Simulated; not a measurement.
# Sn on Ta(110), longbridge start, 2x2 cell: work function, bands and core levels

Aim: how the adsorbate changes the work function, the valence spectrum and the core levels in Sn on Ta(110), longbridge start, 2x2 cell. Spin–orbit coupling is left out of the bands throughout.

Calculated with an electronic-structure code; DFT, PBE, plane-wave PAW, default files, scalar-relativistic.

**1. The structure**

The cell holds 4 atoms: 4 Ta. Cell: a = 3.310 Å, b = 2.867 Å, c = 22.022 Å, α = 90.0°, β = 90.0°, γ = 54.7°. It derives from Ta. Vacuum lies along c.

Structure file:

```cif
data_structure
_symmetry_space_group_name_H-M 'P 1'
_symmetry_Int_Tables_number 1
_cell_length_a 3.3100
_cell_length_b 2.8665
_cell_length_c 22.0216
_cell_angle_alpha 90.000
_cell_angle_beta 90.000
_cell_angle_gamma 54.736
_cell_volume 170.60
loop_
_atom_site_label
_atom_site_type_symbol
_atom_site_fract_x
_atom_site_fract_y
_atom_site_fract_z
_atom_site_occupancy
Ta1 Ta 0.00000 0.00000 0.65942 1
Ta2 Ta 0.50000 0.00000 0.55314 1
Ta3 Ta 0.00000 0.00000 0.44686 1
Ta4 Ta 0.50000 0.00000 0.34058 1
```

**2. The clean face**

The clean face is the reference for what the added atoms change.

Contents of input.yaml:

```yaml
crystal:
  lattice:
    - [3.31, 0.0, 0.0]
    - [1.655, 2.3405234457, 0.0]
    - [0.0, 0.0, 22.0215703372]
  atoms:
    - { symbol: Ta, position: [0.0, 0.0, 0.659424833] }
    - { symbol: Ta, position: [0.5, 0.0, 0.553141611] }
    - { symbol: Ta, position: [0.0, 0.0, 0.446858389] }
    - { symbol: Ta, position: [0.5, 0.0, 0.340575167] }
kpoints:
  mp_grid: { grid: [16, 16, 1] }
scf:
  occupations: { method: fermi_dirac, width: 0.05 }
  n_extra_bands: 12
hamiltonian:
  xc: pbe
  pseudopotentials: { kind: paw }
output:
  forces: true
  write_potential: true
  volumetric_format: []
  dos:
    projected: true
    de: 0.05
    e_range: [-30, 12]
    method: { smearing: { sigma: 0.1, scheme: gaussian } }
efield:
  axis: 3
  dipole_correction: true
relax:
  f_tol: 0.03
  max_steps: 50
  constraints: [{ sites: [2, 3] }]
```

The run is started by

```bash
dft run input.yaml --threads 8 --pin off --max-ram 20480MiB --backend cpu --events-out ev --progress --plain --runs-dir out
```

Numbers of over 12 decimals in the logs are rounded to 6 here.

The log of the run:

```text
scf.n_extra_bands = 12 over 26 filled bands (N_el = 52.0): the run solves 38 bands
Engine: dft, aarch64-unknown-linux-gnu
Pseudopotentials: kind: paw
Pseudopotential: Ta, paw, valence charge 13, recommended cutoff 420 eV (normal), Ta.paw
Functional definition: PBE
  parameter kappa = 0.804
  parameter beta = 0.066725
  exchange = pbe_x(kappa = kappa, mu = beta*pi^2/3)
  correlation = pbe_c(beta = beta)
Crystal: 4 atoms, lattice volume = 170.604 Å³
Basis set: ecut = 420 eV, 3347 PW (Γ), exchange–correlation on 48×40×300 points (8 copies of the dense FFT grid, shifted against one another)
Bands: 38, of which v1, the nominal top of the filled ones, is band 26 counted from 1 (25 counted from 0)
Symmetry: 4 space group operations
k-points: 73 of 256
Non-local potential: Ta, projectors of the file, l = 0: 3, l = 1: 2, l = 2: 2, l = 3: 1
PAW form: soft (Blöchl's): semilocal exchange-correlation on the pseudo side does not see the compensation charge
PAW one-centre angular grid: Ta, 590 points (default); XC on 64 Gauss nodes
Initial density: superposition of atomic densities (neutral atoms: chi_scale 0, normalization atom), corrected by the library's trained network
Initial wavefunctions: pseudopotential atomic-orbital guess
Functional: x = pbe(κ = 0.804, μ = 0.219515), c = pbe(β = 0.066725)
SCF iter   1: F=—  HF=-39726.741260 eV  |F-HF|=—  |Δ(HF+E_count)|=         —  Δρ=5.89e-3  dr2=1.22e0  ethr=1.77e-3  p=0.000 e·Å  D=1.55e-13 V/Å  ΔV_dip=-0.00 eV  dr2_dipole=2.81e-6  V_vac-E_F(+/−)=5.02/5.02 eV  ⟨swp⟩=6.7  Hψ=12199  notcnv=0  defer=47
efield: sawtooth ramp at fractional position 0.9500 (placed from the atoms, in the widest stretch of the axis that holds none; the zero of the levels goes with the place), width 0.1000; the density the first Hamiltonian is built on has a dipole p = 0.000 e·Å; the dipole correction subtracts the counter field D = 1.55e-13 V/Å, which shifts the + side's vacuum level by -0.00 eV against the − side's; the planar-averaged density in the ramp window peaks in size at 4.4e-5 e/Å³
preconditioner: auto → LDOS  [metal: Δε(μ)=0.021 eV  Ē_g=5.208 eV  σ=0.050 eV  W_gap=0.10  n_scr=14 (ndim 8)  ℏωp=12.7 eV  f_vac=0.489  D(μ)=5.66/eV (n_scr^D=36)  β→1.0]
SCF iter   2: F=—  HF=-39726.702351 eV  |F-HF|=—  |Δ(HF+E_count)|=   3.89e-2  Δρ=1.70e-3  dr2=9.06e-3  ethr=1.77e-3  p=0.000 e·Å  D=5.84e-6 V/Å  ΔV_dip=-0.00 eV  dr2_dipole=1.32e-6  V_vac-E_F(+/−)=4.85/4.85 eV  ⟨swp⟩=1.0  Hψ=3362  notcnv=0  defer=119
SCF iter   3: F=—  HF=-39726.702121 eV  |F-HF|=—  |Δ(HF+E_count)|=   2.30e-4  Δρ=5.26e-4  dr2=2.55e-3  ethr=1.74e-5  p=-0.000 e·Å  D=-3.84e-7 V/Å  ΔV_dip=0.00 eV  dr2_dipole=7.77e-8  V_vac-E_F(+/−)=4.87/4.87 eV  ⟨swp⟩=2.9  Hψ=5469  notcnv=0  defer=279
SCF iter   4: F=—  HF=-39726.702024 eV  |F-HF|=—  |Δ(HF+E_count)|=   9.71e-5  Δρ=1.36e-4  dr2=1.07e-4  ethr=4.90e-6  p=0.000 e·Å  D=2.06e-6 V/Å  ΔV_dip=-0.00 eV  dr2_dipole=4.62e-12  V_vac-E_F(+/−)=4.86/4.86 eV  ⟨swp⟩=2.4  Hψ=3582  notcnv=0  defer=279
iter 5 did not close the SCF: its close was put off for the readings that it lacked (scf_convergence_deferred on its scf_iter line)
SCF iter   5: F=-39726.702034 eV  HF=-39726.702033 eV  |F-HF|=8.39e-7  |Δ(HF+E_count)|=   8.87e-6  Δρ=3.38e-5  dr2=3.20e-6  ethr=2.06e-7  p=0.000 e·Å  D=1.15e-6 V/Å  ΔV_dip=-0.00 eV  dr2_dipole=4.31e-11  V_vac-E_F(+/−)=4.85/4.85 eV  ⟨swp⟩=2.2  Hψ=3361  notcnv=0  defer=279
SCF iter   6: F=-39726.702035 eV  HF=-39726.702035 eV  |F-HF|=1.40e-7  |Δ(HF+E_count)|=   2.24e-6  Δρ=1.28e-5  dr2=6.57e-7  ethr=6.16e-9  p=0.000 e·Å  D=6.26e-7 V/Å  ΔV_dip=-0.00 eV  dr2_dipole=1.75e-11  V_vac-E_F(+/−)=4.85/4.85 eV  ⟨swp⟩=15.2  Hψ=24250  notcnv=0
SCF 1 converged in 6 iterations: F = -39726.702035 eV  dr2 = 6.57e-7
  greatest PAW one-centre occupation: 0.999 electrons in one spin orbital (limit 2), on the Ta atom at site 3 (counted from 0), in its partial waves of l = 0
relax step   1: F+E_penalty+E_count = -39726.70203505 eV  Δ(F+E_penalty+E_count) = +0.000e0 eV  max|allowed force component| = 4.476e-1 eV/Å  Δτ_max = 0.0000 Å  (6 SCF iters, dr2 threshold 2.25e-5 eV, accepted)
Initial density: handed on by an earlier stage of this run
Initial wavefunctions: those handed on with the density
iter 1 solved again at ethr=2.35e-3 eV; its pass at ethr=3.10e-3 eV (dr2=1.22e0 eV) is discarded
SCF iter   1: F=—  HF=-39726.781907 eV  |F-HF|=—  |Δ(HF+E_count)|=         —  Δρ=1.08e-2  dr2=1.17e0  ethr=2.35e-3  p=0.000 e·Å  D=4.40e-7 V/Å  ΔV_dip=-0.00 eV  dr2_dipole=4.43e-3  V_vac-E_F(+/−)=4.89/4.89 eV  ⟨swp⟩=1.0  Hψ=10552  notcnv=0  defer=236
efield: sawtooth ramp at fractional position 0.9500 (handed on by an earlier solve), width 0.1000; the density the first Hamiltonian is built on has a dipole p = 0.000 e·Å; the dipole correction subtracts the counter field D = 4.40e-7 V/Å, which shifts the + side's vacuum level by -0.00 eV against the − side's; the planar-averaged density in the ramp window peaks in size at 1.8e-5 e/Å³
preconditioner: auto → LDOS  [metal: Δε(μ)=0.003 eV  Ē_g=5.351 eV  σ=0.050 eV  W_gap=0.02  n_scr=14 (ndim 8)  ℏωp=12.7 eV  f_vac=0.497  D(μ)=5.15/eV (n_scr^D=20)  β→1.0]
SCF iter   2: F=—  HF=-39726.719536 eV  |F-HF|=—  |Δ(HF+E_count)|=   6.24e-2  Δρ=6.41e-3  dr2=3.17e-1  ethr=2.25e-3  p=0.015 e·Å  D=1.55e-2 V/Å  ΔV_dip=-0.34 eV  dr2_dipole=1.94e-3  V_vac-E_F(+/−)=4.50/4.84 eV  ⟨swp⟩=2.9  Hψ=4149  notcnv=0  defer=236
SCF iter   3: F=—  HF=-39726.683835 eV  |F-HF|=—  |Δ(HF+E_count)|=   3.57e-2  Δρ=1.89e-3  dr2=2.57e-2  ethr=6.10e-4  p=0.007 e·Å  D=6.93e-3 V/Å  ΔV_dip=-0.15 eV  dr2_dipole=1.18e-3  V_vac-E_F(+/−)=4.71/4.86 eV  ⟨swp⟩=3.2  Hψ=5026  notcnv=0  defer=265
SCF iter   4: F=—  HF=-39726.680059 eV  |F-HF|=—  |Δ(HF+E_count)|=   3.78e-3  Δρ=4.25e-4  dr2=6.83e-4  ethr=4.94e-5  p=0.007 e·Å  D=7.51e-3 V/Å  ΔV_dip=-0.17 eV  dr2_dipole=3.01e-5  V_vac-E_F(+/−)=4.70/4.86 eV  ⟨swp⟩=2.7  Hψ=4707  notcnv=0  defer=268
SCF iter   5: F=—  HF=-39726.680083 eV  |F-HF|=—  |Δ(HF+E_count)|=   2.44e-5  Δρ=1.24e-4  dr2=8.34e-5  ethr=1.31e-6  p=0.007 e·Å  D=7.48e-3 V/Å  ΔV_dip=-0.16 eV  dr2_dipole=1.08e-5  V_vac-E_F(+/−)=4.70/4.86 eV  ⟨swp⟩=2.2  Hψ=3340  notcnv=0  defer=268
SCF iter   6: F=—  HF=-39726.680099 eV  |F-HF|=—  |Δ(HF+E_count)|=   1.58e-5  Δρ=3.85e-5  dr2=1.88e-5  ethr=2.41e-8  p=0.007 e·Å  D=7.30e-3 V/Å  ΔV_dip=-0.16 eV  dr2_dipole=6.77e-6  V_vac-E_F(+/−)=4.70/4.86 eV  ⟨swp⟩=19.3  Hψ=25526  notcnv=0
SCF iter   7: F=-39726.680101 eV  HF=-39726.680102 eV  |F-HF|=9.11e-7  |Δ(HF+E_count)|=   2.76e-6  Δρ=1.30e-5  dr2=1.50e-6  ethr=2.41e-8  p=0.007 e·Å  D=7.23e-3 V/Å  ΔV_dip=-0.16 eV  dr2_dipole=4.41e-8  V_vac-E_F(+/−)=4.70/4.86 eV  ⟨swp⟩=12.6  Hψ=20716  notcnv=0
SCF 2 converged in 7 iterations: F = -39726.680101 eV  dr2 = 1.50e-6
  greatest PAW one-centre occupation: 1.000 electrons in one spin orbital (limit 2), on the Ta atom at site 0 (counted from 0), in its partial waves of l = 0
relax step   2: F+E_penalty+E_count = -39726.68010082 eV  Δ(F+E_penalty+E_count) = +2.193e-2 eV  max|allowed force component| = 8.236e-1 eV/Å  Δτ_max = 0.1931 Å  (7 SCF iters, dr2 threshold 1.25e-5 eV, rejected (line search))
iter 1 solved again at ethr=7.51e-4 eV; its pass at ethr=3.10e-3 eV (dr2=3.90e-1 eV) is discarded
SCF iter   1: F=—  HF=-39726.755646 eV  |F-HF|=—  |Δ(HF+E_count)|=         —  Δρ=5.79e-3  dr2=3.75e-1  ethr=7.51e-4  p=0.007 e·Å  D=7.23e-3 V/Å  ΔV_dip=-0.16 eV  dr2_dipole=4.91e-4  V_vac-E_F(+/−)=4.68/4.84 eV  ⟨swp⟩=1.2  Hψ=9241  notcnv=0  defer=265
efield: sawtooth ramp at fractional position 0.9500 (handed on by an earlier solve), width 0.1000; the density the first Hamiltonian is built on has a dipole p = 0.007 e·Å; the dipole correction subtracts the counter field D = 7.23e-3 V/Å, which shifts the + side's vacuum level by -0.16 eV against the − side's; the planar-averaged density in the ramp window peaks in size at 9.4e-6 e/Å³
preconditioner: auto → LDOS  [metal: Δε(μ)=0.025 eV  Ē_g=5.245 eV  σ=0.050 eV  W_gap=0.12  n_scr=14 (ndim 8)  ℏωp=12.7 eV  f_vac=0.493  D(μ)=5.25/eV (n_scr^D=28)  β→1.0]
SCF iter   2: F=—  HF=-39726.734565 eV  |F-HF|=—  |Δ(HF+E_count)|=   2.11e-2  Δρ=3.31e-3  dr2=7.10e-2  ethr=7.21e-4  p=-0.003 e·Å  D=-2.66e-3 V/Å  ΔV_dip=0.06 eV  dr2_dipole=9.61e-3  V_vac-E_F(+/−)=4.92/4.86 eV  ⟨swp⟩=2.8  Hψ=3966  notcnv=0  defer=266
SCF iter   3: F=—  HF=-39726.725568 eV  |F-HF|=—  |Δ(HF+E_count)|=   9.00e-3  Δρ=1.04e-3  dr2=8.95e-3  ethr=1.37e-4  p=0.003 e·Å  D=3.09e-3 V/Å  ΔV_dip=-0.07 eV  dr2_dipole=6.76e-4  V_vac-E_F(+/−)=4.79/4.86 eV  ⟨swp⟩=2.5  Hψ=4672  notcnv=0  defer=270
SCF iter   4: F=—  HF=-39726.724443 eV  |F-HF|=—  |Δ(HF+E_count)|=   1.12e-3  Δρ=2.44e-4  dr2=4.43e-4  ethr=1.72e-5  p=0.003 e·Å  D=2.69e-3 V/Å  ΔV_dip=-0.06 eV  dr2_dipole=9.94e-5  V_vac-E_F(+/−)=4.80/4.86 eV  ⟨swp⟩=2.1  Hψ=3340  notcnv=0  defer=270
SCF iter   5: F=—  HF=-39726.724440 eV  |F-HF|=—  |Δ(HF+E_count)|=   2.94e-6  Δρ=8.28e-5  dr2=4.48e-5  ethr=8.52e-7  p=0.003 e·Å  D=2.77e-3 V/Å  ΔV_dip=-0.06 eV  dr2_dipole=2.73e-6  V_vac-E_F(+/−)=4.80/4.86 eV  ⟨swp⟩=2.0  Hψ=3333  notcnv=0  defer=270
SCF iter   6: F=—  HF=-39726.724334 eV  |F-HF|=—  |Δ(HF+E_count)|=   1.07e-4  Δρ=1.98e-5  dr2=1.98e-6  ethr=8.62e-8  p=0.003 e·Å  D=2.92e-3 V/Å  ΔV_dip=-0.06 eV  dr2_dipole=5.16e-7  V_vac-E_F(+/−)=4.80/4.86 eV  ⟨swp⟩=2.0  Hψ=3535  notcnv=0  defer=270
SCF iter   7: F=—  HF=-39726.724334 eV  |F-HF|=—  |Δ(HF+E_count)|=   3.79e-7  Δρ=5.95e-6  dr2=1.71e-7  ethr=3.81e-9  p=0.003 e·Å  D=2.96e-3 V/Å  ΔV_dip=-0.07 eV  dr2_dipole=7.07e-9  V_vac-E_F(+/−)=4.80/4.86 eV  ⟨swp⟩=2.5  Hψ=4384  notcnv=0  defer=270
SCF iter   8: F=-39726.724334 eV  HF=-39726.724334 eV  |F-HF|=2.26e-9  |Δ(HF+E_count)|=   8.52e-8  Δρ=1.67e-6  dr2=1.80e-8  ethr=1.92e-10  p=0.003 e·Å  D=3.00e-3 V/Å  ΔV_dip=-0.07 eV  dr2_dipole=1.92e-11  V_vac-E_F(+/−)=4.79/4.86 eV  ⟨swp⟩=16.5  Hψ=21439  notcnv=0
SCF 3 converged in 8 iterations: F = -39726.724334 eV  dr2 = 1.80e-8
relax step   3: F+E_penalty+E_count = -39726.72433416 eV  Δ(F+E_penalty+E_count) = -2.230e-2 eV  max|allowed force component| = 2.027e-2 eV/Å  Δτ_max = 0.0955 Å  (8 SCF iters, accepted)
NSCF: frozen V_eff on 73 k-points
the band table was solved once a step of the walk had ended and its energy, with any forces and stress, was formed, with the checks that follow a solve (13878 applications of the Hamiltonian). They found nothing against the state; the energy, forces and stress were not computed again (output.eigenvalues in the input reference)
WARN: The output density's exchange-correlation potential varies sharply where the density is thin. Do not read a vacuum level from v_tot or v_xc, or from such a field of the output density. On a cell that repeats whose density bears no net charge and no dipole along the vacuum's axis use v_es (v_loc + v_h of the components); under efield.dipole_correction with no amplitude use v_es + v_field, which holds any externa [...]
SCF converged after 8 iterations
Free energy (F): -39726.724334 eV
Harris-Foulkes:  -39726.724334 eV  (|F-HF|=2.26e-9)
Internal energy: -39726.681452 eV  (E = F + TS)
E sigma→0 (E₀):  -39726.702893 eV
Entropy (-TS):   -0.042882 eV (-10.721 meV/atom)
Fermi energy:    5.290179 eV
Dipole field:    D = 0.002992 V/Å  (p = 0.002821 e·Å, saw-weighted, corrected)
Work function:   Φ+ = 4.7948 eV   Φ− = 4.8607 eV
Levels:          The Fermi level and band energies are counted from a zero that moves with the ramp; work functions are not
--- Per-component energies (eV) ---
  E_band       = -1113.534407
  E_kinetic    = 1457.861146
  E_local      = -42247.429458  (includes V_loc(G=0)·N_el)
  E_nonlocal   = 59.619798
  E_hartree    = 20439.310104
  E_xc         = -870.177074
  E_vxc        = -811.295176  (∫ρ·V_xc dr)
  E_paw        = -33585.911834  (= ΣΔE_a)
  E_vpaw       = -450.894263  (= ΣTr[D̂ρ^β])
  E_aug_tail   = 0.000572  (compensation charges beyond the density's cutoff)
  E_efield     = 0.000004  (sawtooth field / dipole correction)
  E_vefield    = 0.003661  (∫n·V_field dr)
  E_ewald      = 15020.045289
  E_smearing   = -0.042882  (= −TS)
  E_closure    = -0.000000  (closes the sum)
  Σ components = -39726.724334   (vs F -39726.724334, Δ=0.00e0)
--- Forces (eV/Å), atoms counted from 1 ---
  atom   1  Ta     0.00000000     0.00000000     0.02027361
  atom   2  Ta     0.00000000    -0.00000000    -0.01148236
  atom   3  Ta     0.00000000    -0.00000000    -0.46748641
  atom   4  Ta     0.00000000     0.00000000     0.45872240
  max |Σ_I F_I| component: 2.72e-5 eV/Å
--- Band table (eV; the first three rows and the last of 73) ---
  k-point 0: bands = [... 22 lower, 4.7882, 5.0032, 5.1144, 5.6802, 5.7221, 5.8677, 6.3114, 6.5660, ... 8 higher]
  k-point 1: bands = [... 22 lower, 4.7965, 5.1463, 5.1564, 5.6066, 5.8198, 5.8825, 6.2195, 6.2712, ... 8 higher]
  k-point 2: bands = [... 22 lower, 4.8581, 5.0399, 5.3916, 5.5289, 5.6027, 5.9124, 6.0532, 6.3325, ... 8 higher]
  k-point 72: bands = [... 22 lower, 4.0229, 4.4821, 4.5083, 4.6812, 5.4757, 5.5239, 5.7528, 7.5447, ... 8 higher]
--- Relaxed structure (3 steps of the walk, 2 accepted, 0 SCFs on fresh bases) ---
  F+E_penalty+E_count = -39726.72433416 eV   max|allowed force component| = 2.027e-2 eV/Å
  atoms:
    - { symbol: Ta, position: [1.1327939263037933e-18, -2.2655878526075866e-18, 0.655087] }
    - { symbol: Ta, position: [0.5, 0, 0.553215] }
    - { symbol: Ta, position: [0.0, 0.0, 0.446858389] }
    - { symbol: Ta, position: [0.5, 0.0, 0.340575167] }
```

Run time: 18 s. Hardware: 8 threads of Arm Neoverse V1, shared host; peak memory 0.86 GiB.

Relaxation path:

| step | energy less that of the first step (eV) | largest force component (eV/Å) |
| --- | --- | --- |
| 1 | 0.0000 | 0.4476 |
| 2 | 0.0219 | 0.8236 |
| 3 | -0.0223 | 0.0203 |

Relaxation step 2 was tried and not accepted.

Forces are held to the 4 operations that the run works with; a distortion that breaks them can't arise in this run.

The atoms that moved most (Å):

```
atom     dx     dy      dz  length
 Ta1  0.000  0.000  -0.096   0.096
```

The relaxed structure:

```xyz
4
Lattice="3.3100 0.0000 0.0000 1.6550 2.3405 0.0000 0.0000 0.0000 22.0216" Properties=species:S:1:pos:R:3
Ta    0.0000    0.0000   14.4260
Ta    1.6550    0.0000   12.1827
Ta    0.0000    0.0000    9.8405
Ta    1.6550    0.0000    7.5000
```

Numbers from this step:

- free energy: -39726.7243 eV
- energy at zero smearing: -39726.7029 eV
- smearing term TS: 0.04288 eV
- Fermi energy: 5.290 eV
- symmetry operations: 4
- zero of energy: Fermi level
- share of occupied states in no projected shell: 0.018 of the occupied states in the window
- DOS at the Fermi level: 5.109 states/eV/cell
- work function, upper face: 4.795 eV
- work function, lower face: 4.861 eV

This run's widths, added to any smearing of the DOS itself: Gaussian 0.3 eV, Lorentzian 0.1 eV plus 0.08 an eV of depth. Table of intensity by binding energy, zero at the Fermi level; values in % of the maximum within 13 eV:

| binding energy (eV) | 21.2 eV | 150 eV | 1486.7 eV | 5414.7 eV |
| --- | --- | --- | --- | --- |
| -1.0 | 1.78 | 1.90 | 1.81 | 1.87 |
| -0.5 | 3.93 | 4.17 | 3.99 | 4.11 |
| 0.0 | 45.5 | 48.4 | 46.3 | 47.7 |
| 0.5 | 89.1 | 93.8 | 90.0 | 92.0 |
| 1.0 | 94.5 | 95.9 | 94.7 | 95.3 |
| 1.5 | 85.1 | 85.1 | 84.9 | 84.7 |
| 2.0 | 36.4 | 37.5 | 36.5 | 36.9 |
| 2.5 | 41.4 | 44.0 | 42.2 | 43.6 |
| 3.0 | 46.7 | 52.1 | 48.3 | 50.8 |
| 3.5 | 32.5 | 39.8 | 34.6 | 37.9 |
| 4.0 | 21.2 | 28.9 | 23.5 | 27.3 |
| 4.5 | 10.1 | 17.2 | 12.3 | 15.7 |
| 5.0 | 4.59 | 10.4 | 6.39 | 9.20 |
| 5.5 | 2.39 | 7.00 | 3.84 | 6.09 |
| 6.0 | 1.46 | 5.35 | 2.69 | 4.59 |
| 6.5 | 0.923 | 3.71 | 1.80 | 3.17 |
| 7.0 | 0.624 | 2.60 | 1.25 | 2.22 |
| 7.5 | 0.459 | 1.59 | 0.817 | 1.37 |
| 8.0 | 0.356 | 0.822 | 0.503 | 0.731 |
| 8.5 | 0.290 | 0.542 | 0.369 | 0.492 |
| 9.0 | 0.242 | 0.409 | 0.294 | 0.375 |

The planar mean, electrostatic potential oscillates, so the rows of the table below give means over windows of 1 Å about each position, cut where the curve ends. Its maxima inside the range that stand out by 2 % of the span (Å: eV): 8.7: -1.26, 11.0: -1.24, 13.4: -2.26. Its minima: 7.5: -19.7, 9.8: -19.5, 12.2: -19.5, 14.4: -19.6.

From the Fermi level. The planar mean, electrostatic potential by z; means over each step:

```
z (Å)  planar mean, electrostatic potential (eV)
    0                                       4.84
    1                                       4.86
    2                                       4.86
    3                                       4.86
    4                                       4.83
    5                                       4.58
    6                                       2.14
    7                                      -11.7
    8                                      -11.5
    9                                      -5.89
   10                                      -15.8
   11                                      -3.65
   12                                      -15.6
   13                                      -6.60
   14                                      -12.8
   15                                      -10.4
   16                                       2.50
   17                                       4.56
   18                                       4.77
   19                                       4.79
   20                                       4.79
   21                                       4.80
```

Recipe: projected DOS times atomic cross section and asymmetry factor (unpolarised light, 90° from the beam), occupied states only, Fermi edge at 77 K, a Lorentzian width of 0.1 eV growing by 0.08 eV per eV of binding energy, and a resolution of 0.3 eV. Each atom is damped by exp[−depth/(λ cos θ)], θ = 0° from the normal, λ from the universal curve. The files freeze Ta 4f, so the spectra stop above those lines. Curves are cut 10 eV under the photon energy, above any shell that the free atom's threshold puts out of reach, or at the lower edge of the window: 9.2 eV at 21.2 eV, 9.2 eV at 150 eV, 9.2 eV at 1486.7 eV and 9.2 eV at 5414.7 eV. Matrix elements of the solid and inelastic losses aren't modelled, nor non-dipole terms, which matter above 3 keV.

Share of each shell in the spectrum's area (%), by photon energy:

| shell | 21.2 eV | 150 eV | 1486.7 eV | 5414.7 eV |
| --- | --- | --- | --- | --- |
| Ta 6s | 0.1 | 12.3 | 4.3 | 10.2 |
| Ta 5d | 99.7 | 87.2 | 95.4 | 89.2 |

Cross sections used, in Mb an electron:

```csv
shell,21.2 eV,150 eV,1486.7 eV,5414.7 eV
Ta 6s,0.025,0.0056,2.3e-4,2.4e-5
Ta 5d,5.2,0.0093,0.0012,5.2e-5
```

At the Fermi level the DOS is 5.11 states/eV a cell, and on the broadened curves Ta 5d holds 84 % of the total there.

[end of part 1 of 4]

[Logs are printed without paths, hosts, clocks, repeated set-up lines and the standing remarks that a program may print on its own settings, such as how far it seeks lower states.]

[Hosts, paths, dates, database ids (printed as entryN), source tags and the programs' standing remarks are cut or masked in the printed files.]

[Maps of the electrostatic potential energy from the program leave out the sawtooth potential of an applied field or a dipole correction, so their vacuum need not be flat; work functions include it.]
